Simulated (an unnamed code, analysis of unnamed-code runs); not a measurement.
# Charge state 0 of V_Si-V_Si in Si (Fd-3m), part 2 of 2

Wanted: the geometry of V_Si-V_Si at charge 0 in Si (Fd-3m), and the states that it brings. We take a cell of 64 host atoms with 2 Si taken out.

unnamed code; plane-wave PAW DFT, HSE06; relaxation and single points of a defect supercell.

So far: Starting point; Relaxing the atoms, HSE06.

In doubt: a hybrid run on one k-point, which bears on gaps, levels and energies.

### 3. Levels and charges at this geometry

Level of this step: plane-wave PAW DFT, HSE06; single point of a neutral defect supercell on the structure relaxed with HSE06 (unnamed code).

This run also reports how far each state near the gap is spread, and the spin density at the nuclei.

Contents of q0_M2.point/input.yaml:

```yaml
crystal:
  checkpoint: "../q0_M2.relax_smeared.run"
  host: checkpoint
basis:
  ecutwfc: 420
  xc_grid: 2
hamiltonian:
  xc: hse06
kpoints:
  mp_grid: { grid: [1, 1, 1] }
magnetization:
  spin_polarized: true
  initial_magnetization: 2
  spin_locking: { lock_magnetization: hard }
scf:
  occupations: { method: fermi_dirac, width: 0.01 }
  max_iter: 100
output:
  forces: true
  eigenvalues: true
  charged_corrections:
    epsilon: 13.23
    static_epsilon: 13.23
    defect_position: [0.4375, 0.4375, 0.5625]
  eigenstates: { localisation: true }
  populations: true
  efg: {}
  write_density: true
  write_potential: true
  volumetric_format: npy
checkpoint:
  read: "../q0_M2.relax_smeared.run"
  write: "../q0_M2.point.run"
  compress: false
  write_wavefunctions: false
  write_every: 100000
```

Run with:

```sh
$ dft run input.yaml --threads 4 --pin off --max-ram 11304MiB --backend cpu --events-out ev --progress --plain --runs-dir out
```

Numbers of over 12 decimals in the logs are rounded to 6 here.

Log:

```text
[...]
crystal.checkpoint: the structure is that of <dir>, a `relax` run, at its step 8: its result, under hse06 at a charge of 0 e; 62 atoms read, 0 with a starting moment; crystal.structure_sha256 for this input is
[...]
Crystal: 62 atoms, lattice volume = 1282.799 Å³
Basis set: ecut = 420 eV, 25173 PW (Γ), exchange–correlation on 150×150×150 points (8 copies of the dense FFT grid, shifted against one another)
Bands: 187, of which v1, the nominal top of the filled ones, is band 124 counted from 1 (123 counted from 0)
Symmetry: 1 space group operations
[...]
k-points: 1
[...]
Stability of the state it starts from, as read at its close in the collinear treatment: not read, because the functional holds exact exchange (a hybrid, or Hartree-Fock), whose exchange loop this test does not read (fock_operator); its run was given moments
[...]
Frozen-core exchange: fock
[...]
SCF iter   2: F=-39439.280236 eV  HF=-39439.280236 eV  |F-HF|=1.47e-8  |Δ(HF+E_count)|=   1.44e-8  Δρ=1.13e-6 (↑1.13e-6 ↓9.84e-7)  dr2=1.27e-8  dr2_m=1.16e-8  M=2.000 μB ∫|m|=2.429 μB  ethr=1.18e-11  ⟨swp⟩=4.0  Hψ=694  notcnv=0  defer=2
SCF 1 converged in 2 iterations: F = -39439.280236 eV  dr2 = 1.27e-8
[...]
hybrid outer 1: dexx = +2.354e-9 eV, tail = 5.14e-8 eV
[...]
SCF iter   1: F=—  HF=-39439.280236 eV  |F-HF|=—  |Δ(HF+E_count)|=         —  Δρ=1.17e-6 (↑1.17e-6 ↓1.04e-6)  dr2=2.29e-8  dr2_m=1.27e-8  M=2.000 μB ∫|m|=2.429 μB  β_m=0.30  ethr=1.04e-10  ⟨swp⟩=11.5  Hψ=926  notcnv=0
[...]
SCF iter   8: F=-39439.280236 eV  HF=-39439.280236 eV  |F-HF|=3.64e-11  |Δ(HF+E_count)|=  2.47e-10  Δρ=6.71e-8 (↑6.71e-8 ↓6.18e-8)  dr2=7.17e-11  dr2_m=4.55e-11  M=2.000 μB ∫|m|=2.429 μB  ethr=1.00e-12  ⟨swp⟩=5.0  Hψ=684  notcnv=0
SCF 2 converged in 8 iterations: F = -39439.280236 eV  dr2 = 7.17e-11
[...]
Magnetization: 2.0000 μB (125.0000 up, 123.0000 down)
Absolute magnetization: 2.4378 μB (∫|ρ↑−ρ↓|, with the PAW one-centre terms)
[...]
Per-site moments (μB) at R_I (Å): [(-0.00209136, 0.966722), (0.00379877, 0.967877), (0.00382191, 0.967855), [... 59 left out ...]
Free energy (F): -39439.280236 eV
[...]
Internal energy: -39439.280236 eV  (E = F + TS)
E sigma→0 (E₀):  -39439.280236 eV
Fermi energy:    6.151586 (↑ 6.259744, ↓ 5.971482) eV
[...]
--- Forces (eV/Å), atoms counted from 1 ---
  atom   1  Si     0.00017784     0.00015521     0.00035323
  atom   2  Si    -0.00000489     0.00092120    -0.00121893
  [... 9 atoms left out ...]
  atom  12  Si    -0.00295754     0.00033811     0.00002005
  [... 9 atoms left out ...]
  atom  22  Si     0.00210833    -0.00147271    -0.00031929
  [... 3 atoms left out ...]
  atom  26  Si    -0.00250394    -0.00029650     0.00081095
  [... 3 atoms left out ...]
  atom  30  Si    -0.00034721     0.00025298    -0.00006332
  [... 6 atoms left out ...]
  atom  37  Si    -0.00110180    -0.00012909     0.00347059
  [... 3 atoms left out ...]
  atom  41  Si     0.00476592    -0.00238585     0.00075103
  [... 2 atoms left out ...]
  atom  44  Si     0.00205190    -0.00131001     0.00062071
  atom  45  Si     0.00076304     0.00071921    -0.00053192
  [... 11 atoms left out ...]
  atom  57  Si     0.00093625     0.00114357     0.00045486
  [... 1 atom left out ...]
  atom  59  Si    -0.00060911    -0.00121171    -0.00080275
  [... 3 atoms left out ...]
  max |Σ_I F_I| component: 2.68e-5 eV/Å
--- PAW observables at the nuclei: V_zz in 10²¹ V/m², potentials from the cell's mean, atoms counted from 1 ---
  [... 22 lines on atoms farther from the defect left out ...]
  atom  12  Si V_zz =    +5.447582   η = 0.1588   by run symmetry: allowed
            electrostatic potential = -1357.441366 V   contact ρ = 12798.609624 e/Å³   contact ρ_s (e/Å³): all electrons +1.849990, valence +1.830804
  [... 18 lines on atoms farther from the defect left out ...]
  atom  22  Si V_zz =    +5.456523   η = 0.1582   by run symmetry: allowed
[...]
atom  26  Si V_zz =    +5.447563   η = 0.1588   by run symmetry: allowed
[...]
atom  30  Si V_zz =    +1.454009   η = 0.0821   by run symmetry: allowed
[...]
atom  37  Si V_zz =    +5.466725   η = 0.1598   by run symmetry: allowed
[...]
atom  41  Si V_zz =    +5.420584   η = 0.1628   by run symmetry: allowed
[...]
atom  44  Si V_zz =    +1.459325   η = 0.0830   by run symmetry: allowed
[...]
atom  45  Si V_zz =    +1.452315   η = 0.0822   by run symmetry: allowed
[...]
atom  57  Si V_zz =    +1.462474   η = 0.0739   by run symmetry: allowed
[...]
atom  59  Si V_zz =    +5.463911   η = 0.1591   by run symmetry: allowed
[...]
--- Band table (eV) ---
[...]
--- Löwdin populations: 62 sites ---
  site symbol       q [e]    m [muB]
     0     Si      3.9585    -0.0030
     1     Si      3.9526     0.0056
  [... 9 atoms left out ...]
    11     Si      4.0030     0.2722
  [... 9 atoms left out ...]
    21     Si      4.0033     0.2704
  [... 3 atoms left out ...]
    25     Si      4.0031     0.2702
  [... 3 atoms left out ...]
    29     Si      3.9526     0.0128
  [... 6 atoms left out ...]
    36     Si      4.0030     0.2688
  [... 3 atoms left out ...]
    40     Si      4.0039     0.2661
  [... 2 atoms left out ...]
    43     Si      3.9525     0.0129
    44     Si      3.9526     0.0130
  [... 11 atoms left out ...]
    56     Si      3.9526     0.0128
  [... 1 atom left out ...]
    58     Si      4.0031     0.2667
  [... 3 atoms left out ...]
  spilling = 0.009844 (of n_electrons = 248.000000)
```

Wall time 2.8 min (4 threads of Arm Neoverse V1, shared host); peak memory 2.5 GiB; 11 min of CPU time.

From eigenstates.tsv, first k-point; energies on the run's zero. The participation number counts the atoms that a state is spread over, of 62; bands count from 0.

```csv
spin,band,energy (eV),occupation,participation,largest share on,share
down,117,4.320,1.00,47.6,Si12,0.03
down,118,4.422,1.00,21.8,Si41,0.08
down,119,4.635,1.00,15.5,Si59,0.10
down,120,5.226,1.00,53.3,Si24,0.03
down,121,5.227,1.00,53.3,Si8,0.03
down,122,5.455,1.00,61.2,Si8,0.02
down,123,6.494,0.00,16.4,Si12,0.13
down,124,6.495,0.00,16.5,Si22,0.15
down,125,6.976,0.00,61.2,Si46,0.02
down,126,6.976,0.00,61.2,Si41,0.02
down,127,7.005,0.00,58.7,Si1,0.03
up,119,4.281,1.00,49.2,Si43,0.02
up,120,5.136,1.00,49.2,Si26,0.04
up,121,5.137,1.00,49.2,Si12,0.04
up,122,5.428,1.00,60.9,Si8,0.02
up,123,5.808,1.00,14.7,Si12,0.13
up,124,5.809,1.00,14.8,Si22,0.16
up,125,6.710,0.00,18.4,Si59,0.11
up,126,6.711,0.00,18.4,Si22,0.14
up,127,6.970,0.00,58.6,Si32,0.02
up,128,6.970,0.00,58.6,Si1,0.02
up,129,6.976,0.00,59.3,Si1,0.02
```

Under HSE06 at the zone centre alone, the highest filled state is spin up, spread over 15 of 62 atoms, and the lowest empty one, 0.68 eV above it, is spin down, spread over 16 of 62 atoms.

Löwdin populations of the atoms near the centre, and their excess over far atoms of the same element, which can also hold differences between inequivalent host sites (the log counts sites from 0):

```csv
atom,distance from the centre (Å),electrons,excess
Si41,2.90,4.004,0.048
Si59,2.91,4.003,0.047
Si26,2.91,4.003,0.047
Si12,2.91,4.003,0.047
Si37,2.92,4.003,0.047
Si22,2.92,4.003,0.047
Si45,3.96,3.953,-0.003
Si57,3.96,3.953,-0.003
```

The largest moments in the atoms' spheres: Si12 0.10, Si26 0.10, Si22 0.10, Si37 0.10, Si41 0.10, Si59 0.10 μB.

Isotropic hyperfine couplings from the contact spin densities (Fermi contact term with core polarisation, no dipolar part), the largest:

```csv
atom,isotope,distance from the centre (Å),contact spin density (e/Å³),A (MHz)
Si12,29Si,2.91,1.85,-121.8
Si41,29Si,2.90,1.85,-121.6
Si26,29Si,2.91,1.85,-121.5
Si22,29Si,2.92,1.84,-120.9
Si37,29Si,2.92,1.83,-120.5
Si59,29Si,2.91,1.83,-120.3
Si9,29Si,6.76,0.0647,-4.3
Si39,29Si,6.76,0.0646,-4.3
Si16,29Si,6.75,0.0644,-4.2
Si62,29Si,6.75,0.0642,-4.2
```

Spin density in the ac plane at fractional y = 0.438, through the centre.

Ten even steps from '0' (-0.005 e/Å³) to '9' (0.078 e/Å³), each cell a mean:
```
1100000000000000000000000000011
0000000000000000000000000000011
0000110000000000000000000000000
0001100000000000000000000000000
0000000123210000000000000000000
0000001357521000000000000000000
0000013699631000000000000000000
0000012577421000000000000000000
0000001233210000000000000000000
0000000111100000000000000000000
0000000000000000000000000000000
0000000000000000111110000000000
0000000000000001234431000000000
0000000000000011369852000000000
0000000000000011479741000000000
0000000000000001245310000000000
0000000000000000111100011000000
0000000000000000000000110000000
0000000000000000000001100000000
0000000000000000000000000001110
0000000000000000000000000011110
0000000000000000000000000111000
1110000000000000000000000110000
1110000000000000000000000000001
```
Columns run along a (10.9 Å), rows up along c (10.9 Å).

Electrostatic potential energy in the ac plane at fractional y = 0.438, through the centre. With pseudopotentials it is smooth inside the atoms' cores, unlike the true potential.

Ten even steps from '_' (-21 eV) to '@' (11 eV), each cell a mean:
```
..==**##%%%%@@@@@@@@@@@@%%##==..::++##%%%%%%@@@@@@@@@@@@%%++::
******++++**%%%%@@@@@@@@@@%%##******++++++##%%@@@@@@@@@@%%##**
%%##++..__--##%%@@@@@@@@@@@@%%%%##**::__::++%%@@@@@@@@@@@@@@%%
%%##++::..==**####%%@@@@@@@@@@@@%%**::..::**##%%%%%%@@@@@@@@@@
@@%%##********==--++##@@@@@@@@@@%%%%********++==**##%%@@@@@@@@
@@@@@@%%%%##--____::**%%@@@@@@@@@@@@%%%%##++..__::**%%@@@@@@@@
@@@@@@@@%%##==____--##%%@@@@@@@@@@@@@@@@%%**::..--**##%%%%%%@@
@@@@@@@@@@%%##++++##%%@@@@@@@@@@@@@@@@@@%%##********++==++##%%
@@@@@@@@@@@@@@%%%%@@@@@@@@@@@@@@@@@@@@@@@@@@%%%%##++..__::**%%
%%%%%%@@@@@@@@@@@@@@@@@@@@@@@@@@@@@@@@@@@@@@@@@@%%**::..--**##
==**##%%@@@@@@@@@@@@@@@@@@@@@@@@@@@@@@@@@@@@@@@@%%%%********++
__--**%%@@@@@@@@@@@@@@@@@@@@@@@@@@@@@@@@@@@@@@@@@@@@%%%%##++..
..==**####%%%%@@@@@@@@@@@@@@@@@@@@%%%%##%%%%@@@@@@@@@@@@%%++::
******====++##%%@@@@@@@@@@@@@@@@%%##==--==**%%@@@@@@@@@@%%##**
%%##++..__::**%%@@@@@@@@@@@@@@@@%%++______==##%%@@@@@@@@@@@@%%
@@%%++::::==**####%%%%@@@@@@@@@@%%**::__::++####%%%%@@@@@@@@@@
@@%%####******====**##%%@@@@@@@@@@%%********++==++##%%@@@@@@@@
@@@@@@%%%%##==____--**%%@@@@@@@@@@@@%%%%##**::__::**%%@@@@@@@@
@@@@@@@@%%##++::::==####%%%%@@@@@@@@@@@@%%**--::--**####%%%%@@
@@@@@@@@@@%%##********==++**%%@@@@@@@@@@%%%%##******++==++##%%
@@@@@@@@@@@@@@%%%%##--____==##%%@@@@@@@@@@@@%%%%##++..__::**%%
%%%%%%@@@@@@@@@@%%##==..::++####%%%%@@@@@@@@@@@@%%**::..--**##
==**##%%@@@@@@@@@@%%##********==++**%%@@@@@@@@@@%%##********++
__--**%%@@@@@@@@@@@@%%%%%%**--__..++##%%@@@@@@@@@@@@%%%%##++..
```
Columns run along a (10.9 Å; values clipped at the 3rd and 97th percentile), rows up along c (10.9 Å).

Valence density in the ac plane at fractional y = 0.438, through the centre. It is the smooth field of the valence electrons, not physical close to the nuclei.

Ten even steps from '_' (0.01 e/Å³) to '@' (0.58 e/Å³), each cell a mean:
```
##%%%%**--::..________..::--++**%%@@##==::..__________..--==++
**%%@@%%++--::..________..::--++%%@@@@**==--....________..::==
==**####****==--....______....--++####****++--::..________..::
..--==++##%%%%**--::..________..::==++**%%%%**==::..________..
__..::==**@@@@%%**==::..________..::--**%%@@%%**==::..________
____..::==**%%##++++--::..________..::--++####****++--::..____
______..::==++++++++--::______________..--==++**%%%%**==::..__
________..::--====--::..________________..::==**%%@@%%**==::..
::..______....::::....____________________..::--++####****++--
==::..______________________________________....--==++**%%%%**
**==::..________________________________________..::--**%%@@%%
****++--::..________________________......________..::--++####
##%%%%**==::..__________________....::--::::..______....--==++
**%%@@%%**==::..________________::--==++==--::..________..::==
--++####****++--::..__________..::==++++****==::..________..::
..--==++##@@%%**==::..________..::==++**%%@@##==::..________..
__..::==**@@@@%%++--::..________..::==**%%@@@@**==--....______
____..::--**####****++--....______..::--++####****++--::..____
______....--==++##@@%%++--::..________..::==++**%%%%**==::..__
__________..::==##@@@@##++--::..________..::--++%%@@%%**==::..
::..________..::==**##****++==::..________..::--++####****++--
==::..________..::--==**##@@##++--....________..::==++##%%%%**
**==::..________....--++##@@@@##++--::..________..::==**%%@@%%
****++--....________..::==####****++==::..________..::--++####
```
Columns run along a (10.9 Å), rows up along c (10.9 Å).

### 4. Results

```json
{
  "charge": "0",
  "total moment": "2.00 μB, locked in the input",
  "energy gained in the first finished relaxation of this state as set up": "1.09 eV, from the randomly displaced start",
  "largest displacement from the ideal sites": "0.09 Å",
  "atoms nearest to the centre": "Si 2.90, Si 2.91, Si 2.91, Si 2.91, Si 2.92, Si 2.92 Å",
  "highest filled state at the first k-point": "spin up, spread over 15 of 62 atoms",
  "lowest empty state at the first k-point": "0.68 eV above it, spin down, spread over 16 of 62 atoms",
  "largest contact hyperfine coupling": "-122 MHz (29Si, Si12)"
}
```

At charge 0 the cell relaxes by 1.09 eV from its start (a figure that depends in part on that start) in its first finished relaxation; after the last one (HSE06) atoms stand up to 0.09 Å from the ideal sites; at the first k-point the highest filled state is spread over 15 of 62 atoms and the lowest empty one lies 0.68 eV above it. The energy fell by 1.091 eV from the randomly displaced start; against the sites as typed, Si41 ends farthest off, by 0.09 Å, once the mean shift is taken out. What this leaves open: sampling at the zone centre alone can move energies of charged and open-shell states by tenths of an eV or more in cells of this size.

[Logs are printed without paths, hosts, clocks, repeated set-up lines and the standing remarks that a program may print on its own settings, such as how far it seeks lower states.]

[Hosts, paths, dates, database ids (printed as entryN), source tags and the programs' standing remarks are cut or masked in the printed files.]

[A defect's name tells the site on which it was built; relaxed atoms can leave that site.]

[For some hosts the program warned that the k-mesh of the response run may be too coarse for force constants and the static dielectric constant; such warnings are not shown here.]
